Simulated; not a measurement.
## Band gap of HfSSe/HfSSe (1T bilayer) from density functionals to GW

Aim: the gap of HfSSe/HfSSe (1T bilayer) at several levels of theory on one structure, with the time that each takes.

Program: an electronic-structure code. Level of theory: density functionals, hybrids and G0W0, plane waves, PAW. Results are calculated unless marked as measured.

In doubt: masses and optical values from hybrid runs of this build are listed as unsure (step 6), which bears on the screening that GW takes from such a start.

## (1) The starting structure

The cell holds 6 atoms: 2 Hf, 2 S and 2 Se. Cell: a = 3.675 Å, b = 3.675 Å, c = 41.100 Å, α = 90.0°, β = 90.0°, γ = 120.0°. Regions: layer 1 (HfSSe), 3 atoms (1 Hf, 1 S and 1 Se); layer 2 (HfSSe), 3 atoms (1 Hf, 1 S and 1 Se). Vacuum lies along c.

The structure was relaxed with PBE-D3(BJ). The runs that relaxed it are not among those shown. Spin-orbit coupling is left out unless a step names it. The Coulomb interaction is cut off across the vacuum.

## (2) PBE on the 6×6×1 mesh

Levels along a band path, at the cheap level, show where the edges lie and whether the meshes to come will hold them.

This step: DFT, PBE, plane waves, PAW; PAW set soft_1.

The input, input.yaml:

```yaml
crystal:
  lattice:
    - [3.6753559901, 0.0, 0.0]
    - [-1.837677995, 3.1829516553, 0.0]
    - [0.0, 0.0, 41.1]
  atoms:
    - { symbol: Hf, position: [0.0, 0.0, 0.4308815374] }
    - { symbol: S, position: [0.3333333333, 0.6666666667, 0.4648873815] }
    - { symbol: Se, position: [0.6666666667, 0.3333333333, 0.3911806764] }
    - { symbol: Hf, position: [0.0, 0.0, 0.5691184626] }
    - { symbol: S, position: [0.6666666667, 0.3333333333, 0.5351126185] }
    - { symbol: Se, position: [0.3333333333, 0.6666666667, 0.6088193236] }
  periodic: [true, true, false]
kpoints:
  mp_grid: { grid: [6, 6, 1] }
  band_path:
    path:
      - [0, 0, 0]
      - [0.5, 0, 0]
      - [0.3333333333333, 0.3333333333333, 0]
      - [0, 0, 0]
    npoints: 10
hamiltonian:
  xc: pbe
  pseudopotentials: { kind: paw, paw: { folder: soft_1 } }
scf:
  occupations: { method: fermi_dirac, width: 0.02 }
  n_extra_bands: 6
output:
  eigenvalues: true
  write_density: true
  write_potential: true
  elf: true
  volumetric_format: npy
```

Run with:

```
$ dft run input.yaml --threads 4 --pin off --max-ram 17510MiB --backend cpu --events-out ev --progress --plain --runs-dir out
```

Numbers of over 12 decimals in the logs are rounded to 6 here.

Output:

```text
scf.n_extra_bands = 6 over 48 filled bands (N_el = 96.0): the run solves 54 bands
Engine: dft, aarch64-unknown-linux-gnu
Pseudopotentials: kind: paw
Pseudopotential: Hf, paw, valence charge 26, recommended cutoff 420 eV (normal), soft_1/Hf.paw
Pseudopotential: S, paw, valence charge 6, recommended cutoff 420 eV (normal), soft_1/S.paw
Pseudopotential: Se, paw, valence charge 16, recommended cutoff 420 eV (normal), soft_1/Se.paw
Functional definition: PBE
  parameter kappa = 0.804
  parameter beta = 0.066725
  exchange = pbe_x(kappa = kappa, mu = beta*pi^2/3)
  correlation = pbe_c(beta = beta)
Crystal: 6 atoms, lattice volume = 480.808 Å³
Basis set: ecut = 420 eV, 9365 PW (Γ)
Bands: 54, of which v1, the nominal top of the filled ones, is band 48 counted from 1 (47 counted from 0)
Symmetry: 12 space group operations
Space group: P-3m1 (ITA 164), of the structure as read, at distance tolerance 7.8e-5 Å
k-points: 7 of 36
Non-local potential: Hf, projectors of the file, l = 0: 3, l = 1: 2, l = 2: 2, l = 3: 3
Non-local potential: S, projectors of the file, l = 0: 2, l = 1: 2, l = 2: 1
Non-local potential: Se, projectors of the file, l = 0: 2, l = 1: 2, l = 2: 3, l = 3: 1
PAW form: soft (Blöchl's): semilocal exchange-correlation on the pseudo side does not see the compensation charge
PAW one-centre angular grid: Hf, 590 points (default); XC on 64 Gauss nodes
PAW one-centre angular grid: S, 110 points (default); XC on 64 Gauss nodes
PAW one-centre angular grid: Se, 590 points (default); XC on 64 Gauss nodes
Initial density: superposition of atomic densities (neutral atoms: chi_scale 0, normalization atom)
Initial wavefunctions: pseudopotential atomic-orbital guess
Functional: x = pbe(κ = 0.804, μ = 0.219515), c = pbe(β = 0.066725)
SCF iter   1: F=—  HF=-44196.760944 eV  |F-HF|=—  |Δ(HF+E_count)|=         —  Δρ=2.56e-2  dr2=5.04e0  ethr=3.10e-3  ⟨swp⟩=13.1  Hψ=2076  notcnv=0
preconditioner: auto → Resta (q_TF=auto, 2.086 Å⁻¹)  ε∞=2.5  [insulator: Δε(μ)=1.447 eV  Ē_g=10.847 eV  σ=0.020 eV  W_gap=1.00  n_scr=80 (ndim 8)  ℏωp=13.1 eV  f_vac=0.696  D(μ)=0.00/eV (n_scr^D=0)  ε∞_Penn≈2.5  vacuum switching on, ρ_ref=8.5e-3 e/Å³]
SCF iter   2: F=—  HF=-44195.461812 eV  |F-HF|=—  |Δ(HF+E_count)|=    1.30e0  Δρ=1.04e-2  dr2=6.46e-1  ethr=3.10e-3  ⟨swp⟩=4.6  Hψ=818  notcnv=0  defer=14
SCF iter   3: F=—  HF=-44195.353915 eV  |F-HF|=—  |Δ(HF+E_count)|=   1.08e-1  Δρ=5.48e-3  dr2=1.53e-1  ethr=6.72e-4  ⟨swp⟩=3.0  Hψ=752  notcnv=0  defer=14
SCF iter   4: F=—  HF=-44195.348932 eV  |F-HF|=—  |Δ(HF+E_count)|=   4.98e-3  Δρ=2.25e-3  dr2=4.63e-2  ethr=1.59e-4  ⟨swp⟩=3.9  Hψ=825  notcnv=0  defer=14
SCF iter   5: F=—  HF=-44195.350222 eV  |F-HF|=—  |Δ(HF+E_count)|=   1.29e-3  Δρ=1.15e-3  dr2=3.08e-2  ethr=4.83e-5  ⟨swp⟩=4.3  Hψ=724  notcnv=0  defer=12
SCF iter   6: F=—  HF=-44195.348213 eV  |F-HF|=—  |Δ(HF+E_count)|=   2.01e-3  Δρ=3.99e-4  dr2=1.86e-3  ethr=3.21e-5  ⟨swp⟩=3.9  Hψ=587  notcnv=0  defer=10
SCF iter   7: F=—  HF=-44195.348058 eV  |F-HF|=—  |Δ(HF+E_count)|=   1.55e-4  Δρ=1.39e-4  dr2=2.09e-4  ethr=1.93e-6  ⟨swp⟩=3.3  Hψ=759  notcnv=0  defer=10
SCF iter   8: F=—  HF=-44195.348075 eV  |F-HF|=—  |Δ(HF+E_count)|=   1.74e-5  Δρ=5.42e-5  dr2=1.20e-5  ethr=2.18e-7  ⟨swp⟩=2.9  Hψ=761  notcnv=0  defer=10
SCF iter   9: F=—  HF=-44195.348278 eV  |F-HF|=—  |Δ(HF+E_count)|=   2.03e-4  Δρ=1.49e-5  dr2=1.24e-6  ethr=1.25e-8  ⟨swp⟩=3.1  Hψ=868  notcnv=0  defer=10
SCF iter  10: F=-44195.348280 eV  HF=-44195.348280 eV  |F-HF|=3.84e-8  |Δ(HF+E_count)|=   1.10e-6  Δρ=4.15e-6  dr2=7.74e-8  ethr=1.04e-10  ⟨swp⟩=13.0  Hψ=2054  notcnv=0
SCF 1 converged in 10 iterations: F = -44195.348280 eV  dr2 = 7.74e-8
[...]
NSCF: frozen V_eff on 31 k-points
WARN: The output density's exchange-correlation potential varies sharply where the density is thin. Do not read a vacuum level from v_tot or v_xc, or from such a field of the output density. On a cell that repeats whose density bears no net charge and no dipole along the vacuum's axis use v_es (v_loc + v_h of the components); under efield.dipole_correction with no amplitude use v_es + v_field, which holds any externa [...]
SCF converged after 10 iterations
Free energy (F): -44195.348280 eV
Harris-Foulkes:  -44195.348280 eV  (|F-HF|=3.84e-8)
Internal energy: -44195.348280 eV  (E = F + TS)
E sigma→0 (E₀):  -44195.348280 eV
Fermi energy:    -5.382518 eV
--- Per-component energies (eV) ---
  E_band       = -2613.196057
  E_kinetic    = 1243.686559
  E_local      = -478096.065066  (includes V_loc(G=0)·N_el)
  E_nonlocal   = -518.886272
  E_hartree    = 238063.117478
  E_xc         = -880.762717
  E_vxc        = -855.251280  (∫ρ·V_xc dr)
  E_paw        = -20871.746593  (= ΣΔE_a)
  E_vpaw       = -512.896682  (= ΣTr[D̂ρ^β])
  E_aug_tail   = -0.000585  (compensation charges beyond the density's cutoff)
  E_ewald      = 216865.308917
  E_smearing   = -0.000000  (= −TS)
  E_closure    = -0.000000  (closes the sum)
  Σ components = -44195.348280   (vs F -44195.348280, Δ=0.00e0)
--- Band table (eV; the first three rows and the last of 7) ---
  k-point 0: bands = [... 44 lower, -5.7754, -5.7754, -5.7067, -5.7067, -4.1629, -4.1629, -4.1275, -4.1275, ... 2 higher]
  k-point 1: bands = [... 44 lower, -6.7648, -6.4101, -6.3360, -6.3317, -4.3183, -4.2908, -3.3686, -3.3479, ... 2 higher]
  k-point 2: bands = [... 44 lower, -7.2051, -6.8650, -6.8199, -6.7971, -4.8550, -4.8025, -2.5680, -2.5137, ... 2 higher]
  k-point 6: bands = [... 44 lower, -8.0673, -7.8267, -7.8267, -7.8166, -3.4953, -3.3074, -2.8435, -2.8435, ... 2 higher]
```

Run time: 9.1 s. Hardware: 4 threads of Arm Neoverse V1, shared host; peak memory 1 GiB.

This step gave:

```yaml
filled_bands: 48
gap: 0.6563 eV
valence_top_at: Γ
conduction_bottom_at: M
least_direct_gap: 1.544 eV
cell_height: 41.10 Å
thickness_between_outer_atoms: 8.945 Å
ionisation_potential_top_face: 5.707 eV
electron_affinity_top_face: 5.050 eV
```

The gap is indirect, with the least direct gap 0.89 eV higher.

## (3) PBE+SOC on the 6×6×1 mesh

Spin-orbit coupling can split or shift the edges; a non-collinear run measures by how much.

This step: DFT, PBE with spin-orbit coupling, plane waves, PAW; PAW set soft_1.

input.yaml, the sections that differ from step 2:

```yaml
kpoints:
  mp_grid: { grid: [6, 6, 1] }
  band_path:
    path: [[0.0, 0.0, 0.0], [0.5, 0.0, 0.0], [0.3333333333, 0.3333333333, 0.0]]
    npoints: 1
hamiltonian:
  xc: pbe
  pseudopotentials: { kind: paw_fr, paw: { folder: soft_1 } }
scf:
  occupations: { method: fermi_dirac, width: 0.02 }
  n_extra_bands: 12
magnetization:
  noncollinear: true
  spin_orbit: true
# crystal, output: as in step 2
```

Output:

```text
[...]
non-collinear run that drives no moment, with spin-orbit: no starting moment large enough to seed its density (crystal.atoms[].spin), no starting occupations that ask for one, no magnetisation constraint and no magnetic field, so the semilocal B_xc is pinned to zero
Crystal: 6 atoms, lattice volume = 480.808 Å³
Basis set: ecut = 420 eV, 9365 PW (Γ)
Bands: 108, of which v1, the nominal top of the filled ones, is band 96 counted from 1 (95 counted from 0)
Symmetry: 12 space group operations + 12 with time reversal
[...]
k-points: 7 of 36
Projection manifold: j_resolved (fully-relativistic pseudo-atomic orbitals)
[...]
SCF iter   1: F=—  HF=-44234.375463 eV  |F-HF|=—  |Δ(HF+E_count)|=         —  Δρ=2.55e-2  dr2=4.95e0  dr2_m=0.00e0 (ungated)  ethr=3.10e-3  |M|=0.00e0 ∫|m|=0.00e0 μB  |m|>n=0.0e0 m-floor=0.0e0 τ_xc=0.0e0  β_m=0.30  ⟨swp⟩=11.7  Hψ=2533  notcnv=0
[...]
site 2: m = (+0.0000, +0.0000, +0.0000) μB, |m| = 0.0000 μB  (R = 1.10 Å)
  site 3: m = (+0.0000, +0.0000, +0.0000) μB, |m| = 0.0000 μB  (R = 1.05 Å)
  site 4: m = (+0.0000, +0.0000, +0.0000) μB, |m| = 0.0000 μB  (R = 1.05 Å)
  site 5: m = (+0.0000, +0.0000, +0.0000) μB, |m| = 0.0000 μB  (R = 1.10 Å)
Free energy (F): -44232.983280 eV
[...]
Internal energy: -44232.983279 eV  (E = F + TS)
E sigma→0 (E₀):  -44232.983279 eV
Entropy (-TS):   -0.000000 eV (-0.000 meV/atom)
Fermi energy:    -5.310003 eV
[...]
--- Band table (eV; the first three rows and the last of 7) ---
  k-point 0: bands = [... 92 lower, -5.6355, -5.6355, -5.5631, -5.5631, -4.1730, -4.1730, -4.1591, -4.1591, ... 8 higher]
  k-point 1: bands = [... 92 lower, -6.3607, -6.3607, -6.2102, -6.2102, -4.3131, -4.3131, -4.2730, -4.2730, ... 8 higher]
  k-point 2: bands = [... 92 lower, -6.8190, -6.8190, -6.6655, -6.6655, -4.8421, -4.8421, -4.7849, -4.7849, ... 8 higher]
  k-point 6: bands = [... 92 lower, -7.8025, -7.8025, -7.7866, -7.7866, -3.4906, -3.4906, -3.3117, -3.3117, ... 8 higher]
[key lines of the parts left out:]
SCF converged after 11 iterations
Magnetization: |M| = 0.0000 μB,  M = (+0.0000, +0.0000, +0.0000) μB
```

Run time: 56 s. Hardware: 4 threads; peak memory 3.1 GiB; 3.6 min of CPU time.

This step gave:

| Item | Value |
| --- | --- |
| gap | 0.5281 eV |
| valence top at | Γ |
| conduction bottom at | M |
| least direct gap | 1.390 eV |
| cell height | 41.10 Å |
| thickness between outer atoms | 8.945 Å |
| ionisation potential (top face) | 5.563 eV |
| electron affinity (top face) | 5.035 eV |

The gap stands −0.13 eV against PBE.

## (4) HSE06 on the 6×6×1 mesh

The screened hybrid is the usual rung above semilocal functionals: a quarter of exact exchange, cut off beyond a few ångström.

This step: DFT, HSE06, plane waves, PAW; PAW set soft_1.

input.yaml: that of step 3 with these lines changed.

```diff
@@ -19,10 +19,7 @@
 hamiltonian:
-  xc: pbe
-  pseudopotentials: { kind: paw_fr, paw: { folder: soft_1 } }
+  xc: hse06
+  pseudopotentials: { kind: paw, paw: { folder: soft_1 } }
 scf:
-  occupations: { method: fermi_dirac, width: 0.02 }
-  n_extra_bands: 12
-magnetization:
-  noncollinear: true
-  spin_orbit: true
+  occupations: { method: fixed }
+  n_extra_bands: 6
 output:
```

Output:

```text
[...]
davidson cushion auto → on  (no smearing: the cushion is to keep the highest requested band from converging to the state above it; pin scf.eigensolver.cushion to override)
Crystal: 6 atoms, lattice volume = 480.808 Å³
Basis set: ecut = 420 eV, 9365 PW (Γ)
Bands: 54, of which v1, the nominal top of the filled ones, is band 48 counted from 1 (47 counted from 0)
[... 1 set-up line as in the run before ...]
[...]
k-points: 7 of 36
[...]
k-point 0: bands = [... 44 lower, -6.3713, -6.3713, -6.3001, -6.3001, -3.9088, -3.9088, -3.8691, -3.8691, ... 2 higher]
  k-point 1: bands = [... 44 lower, -7.4636, -7.0263, -6.9866, -6.9428, -4.1002, -4.0631, -3.0647, -3.0364, ... 2 higher]
  k-point 2: bands = [... 44 lower, -7.9495, -7.5731, -7.5371, -7.5022, -4.6869, -4.6485, -2.1442, -2.0801, ... 2 higher]
  k-point 6: bands = [... 44 lower, -8.9355, -8.6917, -8.6393, -8.6393, -3.1771, -2.9465, -2.4771, -2.4771, ... 2 higher]
  the weakly bound empty levels are not read free of the cell's end (exact_exchange)
[key lines of the parts left out:]
Free energy (F): -44200.593670 eV
Fermi energy:    -6.300099 eV
```

The job ended after 3.2 min (4 threads; peak memory 9 GiB; 12 min of CPU time).

This step gave:

- gap: 1.388 eV
- valence top at: Γ
- conduction bottom at: M
- least direct gap: 2.391 eV
- ionisation potential (top face): 6.300 eV
- electron affinity (top face): 4.912 eV

The gap stands +0.73 eV against PBE.

## (5) G0W0@PBE, 6×6×1 mesh, 709 empty bands, screening to 75 eV, PAW set soft_1 files

G0W0 replaces the xc potential by the self-energy, built once from these orbitals. Only a window of levels is corrected, while the sums run over the empty bands that the input names. This step takes PAW set soft_1 files.

This step: G0W0 on PBE, plane waves, PAW; PAW set soft_1.

input.yaml: that of step 4 with these lines changed.

```diff
@@ -15,7 +15,4 @@
   mp_grid: { grid: [6, 6, 1] }
-  band_path:
-    path: [[0.0, 0.0, 0.0], [0.5, 0.0, 0.0], [0.3333333333, 0.3333333333, 0.0]]
-    npoints: 1
 hamiltonian:
-  xc: hse06
+  xc: pbe
   pseudopotentials: { kind: paw, paw: { folder: soft_1 } }
@@ -23,8 +20,8 @@
   occupations: { method: fixed }
-  n_extra_bands: 6
-output:
-  eigenvalues: true
-  write_density: true
-  write_potential: true
-  elf: true
-  volumetric_format: npy
+  convergence: { dr2_threshold: 1.0e-10 }
+gw:
+  n_empty_bands: 709
+  ecut_chi: 75.0
+  qp_bands: [v2, c2]
+  qp_kpoints: band_edges
+  screening: { model: contour_deformation }
```

Output:

```text
[...]
Crystal: 6 atoms, lattice volume = 480.808 Å³
Basis set: ecut = 420 eV, 9365 PW (Γ)
Bands: 58, of which v1, the nominal top of the filled ones, is band 48 counted from 1 (47 counted from 0)
[... 1 set-up line as in the run before ...]
[...]
k-points: 7 of 36
[...]
1    50     -4.2906   -10.5318    -4.3116   -15.3381  0.7237    -3.7859    -3.7960  root
[...]
3    47     -6.9111   -17.9286     2.0856   -15.3521  0.7118    -7.4128    -7.4020  root
     3    48     -6.8283   -18.0227     2.0721   -15.4625  0.7147    -7.3267    -7.3163  root
     3    49     -5.0502   -10.2045    -3.8273   -14.4525  0.7313    -4.6234    -4.6296  root
     3    50     -4.9725   -10.3755    -3.7634   -14.5671  0.7299    -4.5378    -4.5443  root
[key lines of the parts left out:]
SCF converged after 15 iterations
Free energy (F): -44195.348280 eV
Fermi energy:    -5.706571 eV
```

It took 12 min on 4 threads; peak memory 6.2 GiB; 49 min of CPU time.

Numbers from this step:

```
bands summed                                 : 757
plane waves in the screening matrix          : 749
G0W0 gap on the mesh                         : 1.462 eV
k of the valence top                         : 0, 0, 0
k of the conduction bottom                   : 0, -0.5, 0
starting gap on the mesh                     : 0.6564 eV
least direct G0W0 gap on the computed points : 2.466 eV
```

The gap on the mesh goes from 0.66 eV to 1.46 eV, a correction of +0.81 eV. Between the two edge states, bare exchange in place of the xc potential would open the gap by 6.18 eV, and correlation takes back 5.37 eV.

## (6) G0W0@HSE06, 6×6×1 mesh, 329 empty bands, screening to 45 eV, PAW set soft_1 files

One-shot GW remembers its start. Another functional's orbitals and levels show by how much. Bands and cutoff are not those of the step before, so part of the change comes from them.

This step: G0W0 on HSE06, plane waves, PAW; PAW set soft_1.

input.yaml: that of step 5 with these lines changed.

```diff
@@ -16,3 +16,3 @@
 hamiltonian:
-  xc: pbe
+  xc: hse06
   pseudopotentials: { kind: paw, paw: { folder: soft_1 } }
@@ -20,6 +20,5 @@
   occupations: { method: fixed }
-  convergence: { dr2_threshold: 1.0e-10 }
 gw:
-  n_empty_bands: 709
-  ecut_chi: 75.0
+  n_empty_bands: 329
+  ecut_chi: 45
   qp_bands: [v2, c2]
```

Output:

```text
[...]
Crystal: 6 atoms, lattice volume = 480.808 Å³
Basis set: ecut = 420 eV, 9365 PW (Γ)
Bands: 58, of which v1, the nominal top of the filled ones, is band 48 counted from 1 (47 counted from 0)
[... 1 set-up line as in the run before ...]
[...]
k-points: 7 of 36
[...]
SCF iter   8: F=-44195.347642 eV  HF=-44195.347643 eV  |F-HF|=1.62e-6  |Δ(HF+E_count)|=   7.89e-5  Δρ=5.91e-5  dr2=9.50e-6  ethr=1.93e-7  ⟨swp⟩=4.3  Hψ=1215  notcnv=0
[...]
1    49     -4.1003   -10.0179    -3.8509   -14.4289  0.7743    -3.5331    -3.5403  root
     1    50     -4.0632   -10.0792    -3.8937   -14.5341  0.7730    -3.4947    -3.5021  root
[...]
3    47     -7.6549   -17.9440     2.0836   -15.9223  0.7635    -7.5931    -7.5930  root
     3    48     -7.5725   -18.0312     2.0795   -16.0211  0.7656    -7.5033    -7.5031  root
     3    49     -4.9124    -9.7241    -3.5073   -13.7619  0.7795    -4.3761    -4.3819  root
     3    50     -4.8490    -9.8555    -3.4461   -13.8501  0.7791    -4.2943    -4.3006  root
[key lines of the parts left out:]
Free energy (F): -44200.593670 eV
Fermi energy:    -6.300160 eV
```

The job ended after 15 min (4 threads; peak memory 9.1 GiB).

Numbers from this step:

```yaml
bands_summed: 377
plane_waves_in_the_screening_matrix: 297
g0w0_gap_on_the_mesh: 1.789 eV
k_of_the_valence_top: 0, 0, 0
k_of_the_conduction_bottom: 0, -0.5, 0
starting_gap_on_the_mesh: 1.388 eV
least_direct_g0w0_gap_on_the_computed_points: 2.847 eV
```

Against the run with 6×6×1 mesh, 709 empty bands, screening to 75 eV, PAW set soft_1 files on PBE, the gap moves by +0.33 eV, while the start moved by +0.73 eV.

## (7) The ladder

Times are wall times on 4 threads of Arm Neoverse V1, shared host, good to a factor of about two. G0W0 rows are gaps on the mesh, lowered by the amount that the mesh misses the start's edges, a rough step that assumes the same correction there, and left as they are where G0W0 moved an edge. Each GW time includes its own self-consistent start, and the row with a band path holds that path's cost.

```tsv
level	mesh	empty bands, cutoff	gap (eV)	least direct gap (eV)	time
PBE	6×6×1	-	0.66	1.54	9.1 s
PBE+SOC	6×6×1	-	0.53	1.39	56 s
HSE06	6×6×1	-	1.39	2.39	3.2 min
G0W0@PBE	6×6×1	709, 75 eV	1.46	-	12 min
G0W0@HSE06	6×6×1	329, 45 eV	1.79	-	15 min
```

## (8) Summary of results

```json
{
  "PBE": "0.66 eV",
  "PBE+SOC": "0.53 eV",
  "HSE06": "1.39 eV",
  "G0W0@PBE": "1.46 eV (757 bands)",
  "G0W0@HSE06": "1.79 eV (377 bands)",
  "how G0W0 is read": "gap on the mesh, lowered by the amount that the mesh misses the start's edges, a rough step that assumes the same correction there",
  "known limits": "not at the basis limit; coarse mesh for a sheet; no spin-orbit coupling"
}
```

In words: The lowest rung within 0.25 eV of G0W0@PBE is HSE06 (1.39 eV), though that yardstick moves with the start of G0W0. Of the functionals, HSE06 lies nearest G0W0@PBE (−0.07 eV), at 0.25 times its time. The G0W0 values span 0.33 eV over their starting points, which themselves span 0.73 eV; the highest and lowest are at different counts of bands, so the spread is not like for like. Spin-orbit coupling changes the PBE gap by −0.13 eV; only rows marked SOC hold it. The G0W0 rows differ in bands and cutoff, so their differences hold a basis part of either sign. Bands and cutoff are finite, so the gap is not at the basis limit. The miss can reach some tenths of an eV and take either sign; the mesh is an error of its own. The mesh in the plane is coarse for a sheet; gap and any exciton binding can still move on denser ones.

[Paths, hosts, dates, memory and timing lines, banners, echoed tables and standing remarks are left out of the program output.]

[Logs are printed without paths, hosts, clocks, repeated set-up lines and the standing remarks that a program may print on its own settings, such as how far it seeks lower states.]

[Runs of the session that timed out or met a known fault of the program may be left out.]

[Cells called generated may have been cut or substituted from an entry of the Crystallography Open Database or the Materials Project.]

[Hosts, paths, dates, database ids (printed as entryN), source tags and the programs' standing remarks are cut or masked in the printed files.]
